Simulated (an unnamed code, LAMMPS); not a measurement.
# Glassy 55SiO2-25B2O3-10CaO-10K2O (mol %) (68 atoms): a short ab initio trajectory, part 2 of 3

Wanted: a short trajectory of glassy 55SiO2-25B2O3-10CaO-10K2O (mol %) (68 atoms) with its pair distributions.

unnamed code; Kohn-Sham DFT, RPBE, PAW (set soft_2), plane waves.

The cell: 11 Si, 10 B, 2 Ca, 4 K and 41 O. The quench rate of 20 K/ps is orders of magnitude faster than experiment. The starting topology of bonds comes from the classical model. Only the Γ point is sampled, in a cell whose shortest periodic width is 10 Å.

So far. Step 3 (Single point at the start): Neighbours are counted within 2.08 Å (O-Si), 1.83 Å (O-B), 3.23 Å (O-K), 2.83 Å (O-Ca).

### 4. Dynamics at 300 K

A Nosé–Hoover thermostat steers the temperature while disturbing the dynamics little. The time step is 1.0 fs.

Contents of input.yaml:

```yaml
crystal:
  lattice:
    - [9.54802, 0.0, 0.0]
    - [0.0, 9.54802, 0.0]
    - [0.0, 0.0, 9.54802]
  atoms:
    [... the 68 atom lines of step 3 ...]
kpoints:
  mp_grid: { grid: [1, 1, 1] }
hamiltonian:
  xc: rpbe
scf:
  occupations: { method: fixed }
output:
  forces: true
md:
  timestep: 1.0
  n_steps: 610
  ensemble: nvt_nose_hoover
  temperature: 300
  initial_velocities: maxwell_boltzmann
  seed: 9066
```

Started as:

```
> dft run input.yaml --threads 4 --pin off --max-ram 8192MiB --backend cpu --events-out ev --progress --plain --runs-dir out
```

Numbers of over 12 decimals in the logs are rounded to 6 here.

Output:

```text
Warning: md: disabling space-group detection — thermal motion breaks the input geometry's symmetry, so no spatial operation reduces the k-mesh or symmetrises the density; time reversal is kept, so that k and −k are solved as one point where they differ and the mesh holds both, and exact exchange and, on two spinor components, a DFT+U term hold to it where the run has them: [...]
[...]
Crystal: 68 atoms, lattice volume = 870.442 Å³
Basis set: ecut = 420 eV, 17071 PW (Γ), exchange–correlation on 128×128×128 points (8 copies of the dense FFT grid, shifted against one another)
Bands: 256, of which v1, the nominal top of the filled ones, is band 188 counted from 1 (187 counted from 0)
Symmetry: 1 space group operations
k-points: 1
[...]
SCF iter   1: F=—  HF=-41812.879215 eV  |F-HF|=—  |Δ(HF+E_count)|=         —  Δρ=4.47e-3  dr2=1.98e-1  ethr=1.77e-3  ⟨swp⟩=9.0  Hψ=1037  notcnv=0  defer=65
[...]
SCF iter  10: F=-41812.860633 eV  HF=-41812.860633 eV  |F-HF|=9.87e-9  |Δ(HF+E_count)|=   1.48e-8  Δρ=9.59e-7  dr2=7.14e-9  ethr=1.81e-11  ⟨swp⟩=4.0  Hψ=740  notcnv=0
SCF 1 converged in 10 iterations: F = -41812.860633 eV  dr2 = 7.14e-9
[...]
md step     0: t =     0.00 fs  T =   300.0 K  F+E_penalty+E_count = -41812.86063313 eV  E_kin = 2.598126 eV  conserved = -41810.26250716 eV  (10 SCF iters)
[... from here on, the SCF cycles and remarks between the steps are left out ...]
md step     1: t =     1.00 fs  T =   299.8 K  F+E_penalty+E_count = -41812.85852313 eV  E_kin = 2.596015 eV  conserved = -41810.26250803 eV  (8 SCF iters)
md step     2: t =     2.00 fs  T =   299.6 K  F+E_penalty+E_count = -41812.85732456 eV  E_kin = 2.594854 eV  conserved = -41810.26247148 eV  (8 SCF iters)
md step     3: t =     3.00 fs  T =   299.6 K  F+E_penalty+E_count = -41812.85742848 eV  E_kin = 2.595016 eV  conserved = -41810.26241372 eV  (8 SCF iters)
md step     4: t =     4.00 fs  T =   299.9 K  F+E_penalty+E_count = -41812.85956455 eV  E_kin = 2.597224 eV  conserved = -41810.26234397 eV  (8 SCF iters)
md step     5: t =     5.00 fs  T =   300.5 K  F+E_penalty+E_count = -41812.86468084 eV  E_kin = 2.602421 eV  conserved = -41810.26226518 eV  (4 SCF iters)
md step     6: t =     6.00 fs  T =   301.6 K  F+E_penalty+E_count = -41812.87386934 eV  E_kin = 2.611689 eV  conserved = -41810.26218605 eV  (3 SCF iters)
md step     7: t =     7.00 fs  T =   303.2 K  F+E_penalty+E_count = -41812.88825630 eV  E_kin = 2.626139 eV  conserved = -41810.26212066 eV  (3 SCF iters)
md step     8: t =     8.00 fs  T =   305.6 K  F+E_penalty+E_count = -41812.90880323 eV  E_kin = 2.646718 eV  conserved = -41810.26208108 eV  (4 SCF iters)
md step     9: t =     9.00 fs  T =   308.8 K  F+E_penalty+E_count = -41812.93606552 eV  E_kin = 2.673968 eV  conserved = -41810.26207545 eV  (3 SCF iters)
md step    10: t =    10.00 fs  T =   312.7 K  F+E_penalty+E_count = -41812.97006371 eV  E_kin = 2.707909 eV  conserved = -41810.26209765 eV  (8 SCF iters)
md step    11: t =    11.00 fs  T =   317.3 K  F+E_penalty+E_count = -41813.01038803 eV  E_kin = 2.748147 eV  conserved = -41810.26212620 eV  (4 SCF iters)
md step    12: t =    12.00 fs  T =   322.6 K  F+E_penalty+E_count = -41813.05648189 eV  E_kin = 2.794133 eV  conserved = -41810.26214321 eV  (4 SCF iters)
md step    13: t =    13.00 fs  T =   328.5 K  F+E_penalty+E_count = -41813.10785685 eV  E_kin = 2.845360 eV  conserved = -41810.26215528 eV  (4 SCF iters)
md step    14: t =    14.00 fs  T =   335.0 K  F+E_penalty+E_count = -41813.16395694 eV  E_kin = 2.901221 eV  conserved = -41810.26220072 eV  (4 SCF iters)
md step    15: t =    15.00 fs  T =   341.8 K  F+E_penalty+E_count = -41813.22359473 eV  E_kin = 2.960461 eV  conserved = -41810.26233259 eV  (4 SCF iters)
md step    16: t =    16.00 fs  T =   348.8 K  F+E_penalty+E_count = -41813.28419230 eV  E_kin = 3.020446 eV  conserved = -41810.26259013 eV  (3 SCF iters)
md step    17: t =    17.00 fs  T =   355.3 K  F+E_penalty+E_count = -41813.34123901 eV  E_kin = 3.076645 eV  conserved = -41810.26297576 eV  (3 SCF iters)
md step    18: t =    18.00 fs  T =   360.6 K  F+E_penalty+E_count = -41813.38831475 eV  E_kin = 3.122663 eV  conserved = -41810.26344862 eV  (3 SCF iters)
md step    19: t =    19.00 fs  T =   363.8 K  F+E_penalty+E_count = -41813.41778855 eV  E_kin = 3.150935 eV  conserved = -41810.26393228 eV  (3 SCF iters)
md step    20: t =    20.00 fs  T =   364.2 K  F+E_penalty+E_count = -41813.42207068 eV  E_kin = 3.153966 eV  conserved = -41810.26432606 eV  (8 SCF iters)
md step    21: t =    21.00 fs  T =   360.9 K  F+E_penalty+E_count = -41813.39519243 eV  E_kin = 3.125905 eV  conserved = -41810.26452034 eV  (4 SCF iters)
md step    22: t =    22.00 fs  T =   353.8 K  F+E_penalty+E_count = -41813.33448356 eV  E_kin = 3.064198 eV  conserved = -41810.26441732 eV  (4 SCF iters)
md step    23: t =    23.00 fs  T =   343.1 K  F+E_penalty+E_count = -41813.24208448 eV  E_kin = 2.971081 eV  conserved = -41810.26395124 eV  (4 SCF iters)
[...]
md step   603: t =   603.00 fs  T =   351.4 K  F+E_penalty+E_count = -41814.06113219 eV  E_kin = 3.043381 eV  conserved = -41810.26450152 eV  (4 SCF iters)
md step   604: t =   604.00 fs  T =   355.0 K  F+E_penalty+E_count = -41814.08782527 eV  E_kin = 3.074800 eV  conserved = -41810.26459817 eV  (4 SCF iters)
md step   605: t =   605.00 fs  T =   357.4 K  F+E_penalty+E_count = -41814.10379816 eV  E_kin = 3.095511 eV  conserved = -41810.26462801 eV  (3 SCF iters)
md step   606: t =   606.00 fs  T =   358.5 K  F+E_penalty+E_count = -41814.10851685 eV  E_kin = 3.104947 eV  conserved = -41810.26460028 eV  (3 SCF iters)
md step   607: t =   607.00 fs  T =   358.3 K  F+E_penalty+E_count = -41814.10234513 eV  E_kin = 3.103426 eV  conserved = -41810.26454174 eV  (3 SCF iters)
md step   608: t =   608.00 fs  T =   357.0 K  F+E_penalty+E_count = -41814.08614990 eV  E_kin = 3.091767 eV  conserved = -41810.26448347 eV  (4 SCF iters)
md step   609: t =   609.00 fs  T =   354.6 K  F+E_penalty+E_count = -41814.06087085 eV  E_kin = 3.070882 eV  conserved = -41810.26444271 eV  (3 SCF iters)
md step   610: t =   610.00 fs  T =   351.2 K  F+E_penalty+E_count = -41814.02729235 eV  E_kin = 3.041558 eV  conserved = -41810.26441060 eV  (8 SCF iters)
SCF converged after 8 iterations
Free energy (F): -41814.027292 eV
[...]
Internal energy: -41814.027292 eV  (E = F + TS)
E sigma→0 (E₀):  -41814.027292 eV
Fermi energy:    4.144349 eV
[...]
--- Forces (eV/Å), atoms counted from 1 ---
  atom   1  Si     0.87211796    -0.21662998    -0.31955042
  atom   2  Si    -0.52539387    -0.49920654    -0.00268674
  atom   3  Si     1.16174787     0.46860935    -1.07917240
  atom   4  Si    -0.11060300    -1.59114132     1.32591963
  atom   5  Si    -0.02594421    -0.30969854    -0.20207966
  atom   6  Si    -2.00211555    -1.07471502     0.71711851
  atom   7  Si     0.20063240    -1.33709197    -0.63080030
  atom   8  Si     1.22653806    -0.15596286    -0.35793149
  atom   9  Si    -1.05388775     2.91569192    -1.21766445
  atom  10  Si    -1.46537911    -0.99067187     1.12843196
  atom  11  Si     0.44723772    -0.45027823     1.18564971
  atom  12  B      0.49377314     0.03071854    -1.31730864
  atom  13  B      1.59428496     0.14871450     0.04805156
  atom  14  B      0.32771958    -0.90136866     0.88277990
[...]
atom  67  O      0.53625524     0.84845166    -0.67106801
  atom  68  O     -0.25177165    -0.27109805     0.13948518
  max |Σ_I F_I| component: 1.05e-4 eV/Å
--- MD trajectory: 610 steps, t = 0.0 → 610.0 fs ---
  final state: T = 351.2 K   F+E_penalty+E_count = -41814.02729235 eV   E_kin = 3.041558 eV
  conserved energy: peak-to-peak 6.969e-3 eV (1.025e-4 eV/atom) over 610.0 fs
```

Elapsed: 28 min, on 4 threads of Arm Neoverse V1, shared host; peak memory 0.99 GiB; 1.8 h of CPU time.

The program notes that it switched symmetry off.

The trajectory, sampled:

| time (fs) | T (K) | potential (meV/atom) | conserved (meV/atom) |
| --- | --- | --- | --- |
| 0.0 | 300 | 0.0 | 0.00 |
| 41.0 | 353 | -7.1 | 0.00 |
| 81.0 | 411 | -18.1 | -0.03 |
| 122.0 | 314 | -11.9 | 0.00 |
| 163.0 | 306 | -14.2 | -0.01 |
| 203.0 | 332 | -19.2 | -0.03 |
| 244.0 | 349 | -23.1 | -0.04 |
| 285.0 | 297 | -18.9 | -0.03 |
| 325.0 | 267 | -16.7 | -0.04 |
| 366.0 | 278 | -18.7 | -0.04 |
| 407.0 | 271 | -17.7 | -0.03 |
| 447.0 | 313 | -22.3 | -0.05 |
| 488.0 | 289 | -17.9 | -0.02 |
| 529.0 | 325 | -19.8 | -0.03 |
| 569.0 | 364 | -21.6 | -0.06 |
| 610.0 | 351 | -17.2 | -0.03 |

Mean square displacement from the first frame to the last: Si 0.045 Å², B 0.044 Å², Ca 0.092 Å², K 0.34 Å², O 0.085 Å².

Table of mean square displacement by time lag:

| time lag (fs) | B (Å²) | Ca (Å²) | K (Å²) | O (Å²) | Si (Å²) |
| --- | --- | --- | --- | --- | --- |
| 1 | 6.2e-5 | 3.4e-5 | 3.7e-5 | 4.5e-5 | 2.5e-5 |
| 13 | 0.00747 | 0.00563 | 0.00623 | 0.00650 | 0.00350 |
| 26 | 0.0135 | 0.0212 | 0.0245 | 0.0187 | 0.00905 |
| 39 | 0.0152 | 0.0433 | 0.0532 | 0.0308 | 0.0134 |
| 51 | 0.0190 | 0.0668 | 0.0871 | 0.0406 | 0.0172 |
| 64 | 0.0251 | 0.0934 | 0.129 | 0.0497 | 0.0209 |
| 77 | 0.0282 | 0.119 | 0.173 | 0.0592 | 0.0250 |
| 89 | 0.0303 | 0.139 | 0.214 | 0.0681 | 0.0294 |
| 102 | 0.0335 | 0.155 | 0.253 | 0.0767 | 0.0338 |
| 115 | 0.0365 | 0.165 | 0.287 | 0.0834 | 0.0372 |
| 127 | 0.0376 | 0.169 | 0.311 | 0.0885 | 0.0399 |
| 140 | 0.0384 | 0.171 | 0.329 | 0.0938 | 0.0422 |
| 153 | 0.0386 | 0.170 | 0.340 | 0.0985 | 0.0443 |
| 165 | 0.0400 | 0.168 | 0.344 | 0.103 | 0.0466 |
| 178 | 0.0408 | 0.165 | 0.344 | 0.106 | 0.0485 |
| 191 | 0.0411 | 0.162 | 0.339 | 0.109 | 0.0497 |
| 203 | 0.0405 | 0.159 | 0.331 | 0.111 | 0.0506 |
| 216 | 0.0419 | 0.157 | 0.321 | 0.112 | 0.0513 |
| 229 | 0.0432 | 0.154 | 0.310 | 0.113 | 0.0518 |
| 241 | 0.0430 | 0.152 | 0.298 | 0.114 | 0.0518 |
| 254 | 0.0439 | 0.149 | 0.285 | 0.114 | 0.0520 |
| 267 | 0.0457 | 0.145 | 0.273 | 0.114 | 0.0519 |
| 279 | 0.0462 | 0.139 | 0.262 | 0.112 | 0.0515 |
| 292 | 0.0447 | 0.133 | 0.251 | 0.110 | 0.0505 |
| 305 | 0.0427 | 0.127 | 0.242 | 0.107 | 0.0488 |

Over the second half of 610 fs the temperature averages 297 K, rising from about 277 to 326 K (means over the first and last quarter of that half). The conserved energy stays within 0.10 meV/atom, peak to peak. From first frame to last K has the largest mean square displacement, 0.34 Å² at the end; the farthest move is 0.76 Å. Over this window the atoms only vibrate about their places. The run spans 0.61 ps, too short for its means to be equilibrium values.

### 5. Local order late in the run

The g(r) is a mean over the second half; what follows it is taken at the last frame.

Bonds before and after, by the cutoffs listed below:

| pair | bonds before | bonds after | mean before (Å) | mean after (Å) | spread before (Å) | spread after (Å) |
| --- | --- | --- | --- | --- | --- | --- |
| O-Si | 44 | 44 | 1.635 | 1.643 | 0.015 | 0.042 |
| O-B | 35 | 35 | 1.436 | 1.450 | 0.041 | 0.070 |

Density 2.50 g/cm³, 12.80 Å³ an atom.

Mean of 14 frames. Pair distribution functions g(r), in bins of 0.2 Å:

| r (Å) | total | O-O | O-Si | O-B | O-K | O-Ca | Si-Si |
| --- | --- | --- | --- | --- | --- | --- | --- |
| 1.30 | 0.87 | 0.00 | 0.00 | 4.89 | 0.00 | 0.00 | 0.00 |
| 1.50 | 1.86 | 0.00 | 1.64 | 8.68 | 0.00 | 0.00 | 0.00 |
| 1.70 | 2.21 | 0.00 | 10.82 | 0.56 | 0.00 | 0.00 | 0.00 |
| 1.90 | 0.00 | 0.00 | 0.00 | 0.00 | 0.00 | 0.00 | 0.00 |
| 2.10 | 0.02 | 0.00 | 0.00 | 0.00 | 0.00 | 0.69 | 0.00 |
| 2.30 | 0.48 | 1.13 | 0.00 | 0.00 | 0.00 | 1.96 | 0.00 |
| 2.50 | 1.23 | 2.84 | 0.00 | 0.00 | 0.49 | 3.25 | 0.00 |
| 2.70 | 1.33 | 2.68 | 0.04 | 0.07 | 2.43 | 1.17 | 0.00 |
| 2.90 | 1.01 | 0.82 | 0.15 | 0.39 | 2.29 | 1.48 | 0.53 |
| 3.10 | 0.79 | 0.55 | 0.64 | 0.77 | 1.04 | 1.09 | 2.80 |
| 3.30 | 0.87 | 0.65 | 1.10 | 0.90 | 1.09 | 0.80 | 0.89 |
| 3.50 | 1.04 | 0.73 | 1.39 | 1.45 | 0.79 | 0.59 | 0.26 |
| 3.70 | 1.08 | 0.70 | 1.40 | 1.75 | 0.60 | 0.55 | 0.21 |
| 3.90 | 1.27 | 0.77 | 1.84 | 1.89 | 0.95 | 0.75 | 1.67 |
| 4.10 | 1.13 | 0.86 | 1.61 | 1.45 | 0.70 | 0.97 | 1.04 |
| 4.30 | 0.94 | 1.04 | 1.01 | 0.77 | 0.82 | 0.98 | 0.80 |
| 4.50 | 0.89 | 1.14 | 0.65 | 0.64 | 1.10 | 1.41 | 0.46 |
| 4.70 | 1.06 | 1.29 | 0.75 | 0.67 | 1.63 | 1.46 | 1.78 |

Bonds by pair of elements; cutoffs follow the first minimum of g(r), held within bounds set by covalent radii, and pairs that aren't listed don't count as bonded:

| pair A-B | cutoff (Å) | bonds | mean length (Å) | spread (Å) | shortest (Å) | B about A | A about B |
| --- | --- | --- | --- | --- | --- | --- | --- |
| O-Si | 2.12 | 44 | 1.64 | 0.042 | 1.55 | 1.07 | 4 |
| O-B | 1.83 | 35 | 1.45 | 0.07 | 1.34 | 0.854 | 3.5 |
| O-K | 3.23 | 22 | 2.85 | 0.126 | 2.64 | 0.537 | 5.5 |
| O-Ca | 2.83 | 9 | 2.41 | 0.134 | 2.24 | 0.22 | 4.5 |

The cutoffs for O-K and O-Ca fall short of the minimum of g(r), so counts run low and odd coordinations can be artefacts.

How many atoms have how many bonded neighbours:

| element | mean | 2 | 3 | 4 | 5 | 6 | 7 |
| --- | --- | --- | --- | --- | --- | --- | --- |
| B | 3.5 | 0 | 5 | 5 | 0 | 0 | 0 |
| Ca | 4.5 | 0 | 0 | 1 | 1 | 0 | 0 |
| K | 5.5 | 0 | 0 | 1 | 1 | 1 | 1 |
| O | 2.68 | 16 | 22 | 3 | 0 | 0 | 0 |
| Si | 4 | 0 | 0 | 11 | 0 | 0 | 0 |

Bond angles, per cent of each kind in bins of 5°:

| angle (°) | O-Si-O | O-K-O | O-B-O | B-O-Si | K-O-Si |
| --- | --- | --- | --- | --- | --- |
| 45–50 | 0.0 | 7.7 | 0.0 | 0.0 | 0.0 |
| 50–55 | 0.0 | 13.5 | 0.0 | 0.0 | 0.0 |
| 55–60 | 0.0 | 7.7 | 0.0 | 0.0 | 0.0 |
| 60–65 | 0.0 | 1.9 | 0.0 | 0.0 | 0.0 |
| 65–70 | 0.0 | 1.9 | 0.0 | 0.0 | 0.0 |
| 70–75 | 0.0 | 5.8 | 0.0 | 0.0 | 4.3 |
| 75–80 | 0.0 | 0.0 | 0.0 | 0.0 | 4.3 |
| 80–85 | 0.0 | 1.9 | 0.0 | 0.0 | 4.3 |
| 85–90 | 0.0 | 5.8 | 0.0 | 0.0 | 4.3 |
| 90–95 | 0.0 | 3.9 | 0.0 | 0.0 | 17.4 |
| 95–100 | 3.0 | 5.8 | 0.0 | 0.0 | 21.7 |
| 100–105 | 18.2 | 3.9 | 11.1 | 0.0 | 4.3 |
| 105–110 | 33.3 | 5.8 | 28.9 | 0.0 | 8.7 |
| 110–115 | 30.3 | 3.9 | 20.0 | 0.0 | 0.0 |
| 115–120 | 13.6 | 1.9 | 26.7 | 0.0 | 0.0 |
| 120–125 | 1.5 | 0.0 | 11.1 | 10.7 | 17.4 |
| 125–130 | 0.0 | 5.8 | 2.2 | 3.6 | 13.0 |
| 130–135 | 0.0 | 5.8 | 0.0 | 28.6 | 0.0 |
| 135–140 | 0.0 | 3.9 | 0.0 | 7.1 | 0.0 |
| 140–145 | 0.0 | 1.9 | 0.0 | 17.9 | 0.0 |
| 145–150 | 0.0 | 1.9 | 0.0 | 17.9 | 0.0 |
| 150–155 | 0.0 | 3.9 | 0.0 | 10.7 | 0.0 |
| 155–160 | 0.0 | 1.9 | 0.0 | 0.0 | 0.0 |
| 160–165 | 0.0 | 0.0 | 0.0 | 0.0 | 0.0 |
| 165–170 | 0.0 | 1.9 | 0.0 | 3.6 | 0.0 |
| 170–175 | 0.0 | 0.0 | 0.0 | 0.0 | 0.0 |
| 175–180 | 0.0 | 1.9 | 0.0 | 0.0 | 0.0 |

Bond angles (no mean is given where the spread exceeds 20°):

| angle | count | mean (°) | spread (°) |
| --- | --- | --- | --- |
| O-Si-O | 66 | 109 | 5.5 |
| O-K-O | 52 | - | - |
| O-B-O | 45 | 113 | 6.4 |
| B-O-Si | 28 | 139 | 10.6 |
| K-O-Si | 23 | 103 | 16 |

Oxygen atoms by the number of network formers (Si, P, Ge, B, Al, As, Ga) bound to them:

| network formers bound to O | O atoms | per cent |
| --- | --- | --- |
| 0 | 0 | 0 |
| 1 | 3 | 7.3 |
| 2 | 38 | 92.7 |

Network units: each former by its oxygen neighbours and how many of them bridge to another former:

| former | O neighbours | bridging O | atoms |
| --- | --- | --- | --- |
| Si | 4 | 3 | 2 |
| Si | 4 | 4 | 9 |
| B | 3 | 2 | 1 |
| B | 3 | 3 | 4 |
| B | 4 | 4 | 5 |

Bond length by coordination (bonds to H left out):

| element | coordination | atoms | mean bond length (Å) |
| --- | --- | --- | --- |
| B | 3 | 5 | 1.39 |
| B | 4 | 5 | 1.49 |
| Ca | 4 | 1 | 2.43 |
| Ca | 5 | 1 | 2.39 |
| K | 4 | 1 | 2.79 |
| K | 5 | 1 | 2.83 |
| K | 6 | 1 | 2.79 |
| K | 7 | 1 | 2.94 |
| O | 2 | 16 | 1.57 |
| O | 3 | 22 | 1.99 |
| O | 4 | 3 | 2.15 |

Rings of the network by King's shortest-path rule, up to 12 atoms, one path for each pair of neighbours; H, halogens, alkali and alkaline-earth atoms are left out, and the last column divides by all other atoms, bonded or not:

| ring size (atoms) | rings | per network atom |
| --- | --- | --- |
| 8 | 2 | 0.032 |
| 10 | 5 | 0.081 |
| 12 | 8 | 0.129 |

For some of the pairs, g(r) has its first main peak near 2.5 Å (O-O), 1.6 Å (O-Si), 1.4 Å (O-B), 2.8 Å (O-K), 2.4 Å (O-Ca) and 3.2 Å (Si-Si). The O-Si-O angle averages 109° with a spread of 6°. 93 % of the oxygens bridge two formers (Si and B) and 7 % are non-bridging. The commonest Si unit has 4 oxygens, 4 of them shared with other formers (9 of 11 atoms). Rings of 12 atoms are the most common (53 % of those counted); sizes run from 8 to 12, where the search stops.

(Part 2 of 3 ends here.)

[Logs are printed without paths, hosts, clocks, repeated set-up lines and the standing remarks that a program may print on its own settings, such as how far it seeks lower states.]

[Hosts, paths, dates, database ids (printed as entryN), source tags and the programs' standing remarks are cut or masked in the printed files.]
